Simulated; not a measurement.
Records of electronic-structure calculations.

```cif
data_sc2cbr2
_symmetry_space_group_name_H-M 'P 1'
_symmetry_Int_Tables_number 1
_cell_length_a 6.9464
_cell_length_b 6.9464
_cell_length_c 21.1000
_cell_angle_alpha 90.000
_cell_angle_beta 90.000
_cell_angle_gamma 120.000
_cell_volume 881.73
loop_
_atom_site_label
_atom_site_type_symbol
_atom_site_fract_x
_atom_site_fract_y
_atom_site_fract_z
_atom_site_occupancy
Br1 Br 0.00000 0.00000 0.64325 1
Br2 Br 0.00000 0.50000 0.64325 1
Br3 Br 0.50000 0.00000 0.64325 1
Br4 Br 0.50000 0.50000 0.64325 1
Sc5 Sc 0.33333 0.66667 0.55714 1
Sc6 Sc 0.33333 0.16667 0.55714 1
Sc7 Sc 0.83333 0.66667 0.55714 1
Sc8 Sc 0.83333 0.16667 0.55714 1
C9 C 0.16667 0.33333 0.50000 1
C10 C 0.16667 0.83333 0.50000 1
C11 C 0.66667 0.33333 0.50000 1
C12 C 0.66667 0.83333 0.50000 1
Sc13 Sc 0.00000 0.00000 0.44286 1
Sc14 Sc 0.00000 0.50000 0.44286 1
Sc15 Sc 0.50000 0.00000 0.44286 1
Sc16 Sc 0.50000 0.50000 0.44286 1
Br17 Br 0.33333 0.66667 0.35675 1
Br18 Br 0.33333 0.16667 0.35675 1
Br19 Br 0.83333 0.66667 0.35675 1
Br20 Br 0.83333 0.16667 0.35675 1
_calc_subject 'The MXene Sc2C1 with Br ends: bands and core levels'
_calc_method 'DFT, PBEsol, plane-wave PAW, default files, scalar-relativistic'
_calc_program 'unnamed code'
_calc_settings_of_one_run 'cutoff 420 eV, 6×6×1 k-mesh, Fermi-Dirac occupations, smearing width 0.05 eV, photon energies (21.2, 60, 1486.7, 5950) eV, gaussian fwhm 0.15 eV, lorentzian fwhm at zero 0.2 eV, sample temperature 300 K, light linear, analyser angle 54.7 deg from the beam (unpolarised) or the polarisation (linear), emission gaussian fwhm 0.3 eV, emission angle 45 deg from the normal, DOS method Gaussian, spectral half width 0.05 eV, supercell matrix ([2, 0, 0], [0, 2, 0], [0, 0, 1]), primitive lattice ([3.473205, 0.0, 0.0], [-1.736602, 3.007884, 0.0], [0.0, 0.0, 21.1]) Å, paw, PAW set soft 2'
_calc_cost '4 runs, 4.9 min in all on 4 threads of Arm Neoverse V1, shared host (the runs of this entry)'
_calc_notes 'At 1486.7 eV the valence spectrum has its highest listed peaks within 13 eV at 2.2 eV (Br 4p), 3.5 eV (Br 4p) and 4.5 eV (Br 4p), and the deeper Sc 3p line at 27.0 eV is higher still (without the spin–orbit splitting that a measurement shows). The affinity uses the Kohn–Sham gap, which is too small, so the true affinity is lower and the true ionisation potential usually higher.'
_calc_ionisation_potential '5.51 eV'
_calc_electron_affinity_kohn_sham '4.90 eV'
```

[Logs are printed without paths, hosts, clocks, repeated set-up lines and the standing remarks that a program may print on its own settings, such as how far it seeks lower states.]

[Hosts, paths, dates, database ids (printed as entryN), source tags and the programs' standing remarks are cut or masked in the printed files.]

[Maps of the electrostatic potential energy from the program leave out the sawtooth potential of an applied field or a dipole correction, so their vacuum need not be flat; work functions include it.]
